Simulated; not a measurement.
# Calculated records

```json
{"subject": "2H-MoOS bilayer (AA) in a perpendicular field", "lattice_ang": [[2.9807, -0.0, -0.0], [-1.4903, 2.5814, 0.0], [0.0, 0.0, 26.7515]], "atoms": [["S", 0.3333, 0.6667, 0.3364], ["Mo", 1.0, 1.0, 0.3974], ["O", 0.3333, 0.6667, 0.4405], ["S", 0.3333, 0.6667, 0.5596], ["Mo", 0.0, 1.0, 0.6205], ["O", 0.3333, 0.6667, 0.6636]], "method": "plane-wave DFT, PBE-D3(BJ), built-in PAW (and 3 further levels or steps)", "program": "unnamed code", "settings_of_one_run": "cutoff 420 eV, 18×18×1 k-mesh, smearing width 0.02585 eV, 2 layers, stack 2H-MoOS bilayer (AA), PAW set soft 2", "cost": "11 runs, 1.7 min in all on 4 threads of AMD EPYC 9R45 (Zen 5), shared host (the runs of this entry)", "notes": "The program’s warnings: xc potential rough in thin density. There is no gap over 0.03 eV, with or without the field. The main runs have no spin polarisation; a magnetic state could lie lower and would change these results. The field series itself is without spin-orbit coupling.", "results": {"gap_without_field": "none", "work_function_upper_face": "6.70 eV", "step_between_the_vacuum_levels": "2.98 eV", "equivalent_conductor_thickness_atoms_held": "10.1 Å", "largest_split_over_2k_that_stays_linear_in_k_at_0_v_a": "0.103 eV Å", "largest_split_over_2k_that_stays_linear_in_k_at_0p1_v_a": "0.101 eV Å"}}
```

[Logs are printed without paths, hosts, clocks, repeated set-up lines and the standing remarks that a program may print on its own settings, such as how far it seeks lower states.]

[Hosts, paths, dates, database ids (printed as entryN), source tags and the programs' standing remarks are cut or masked in the printed files.]

[Maps of the electrostatic potential energy from the program leave out the sawtooth potential of an applied field or a dipole correction, so their vacuum need not be flat; planar profiles and work functions include it.]
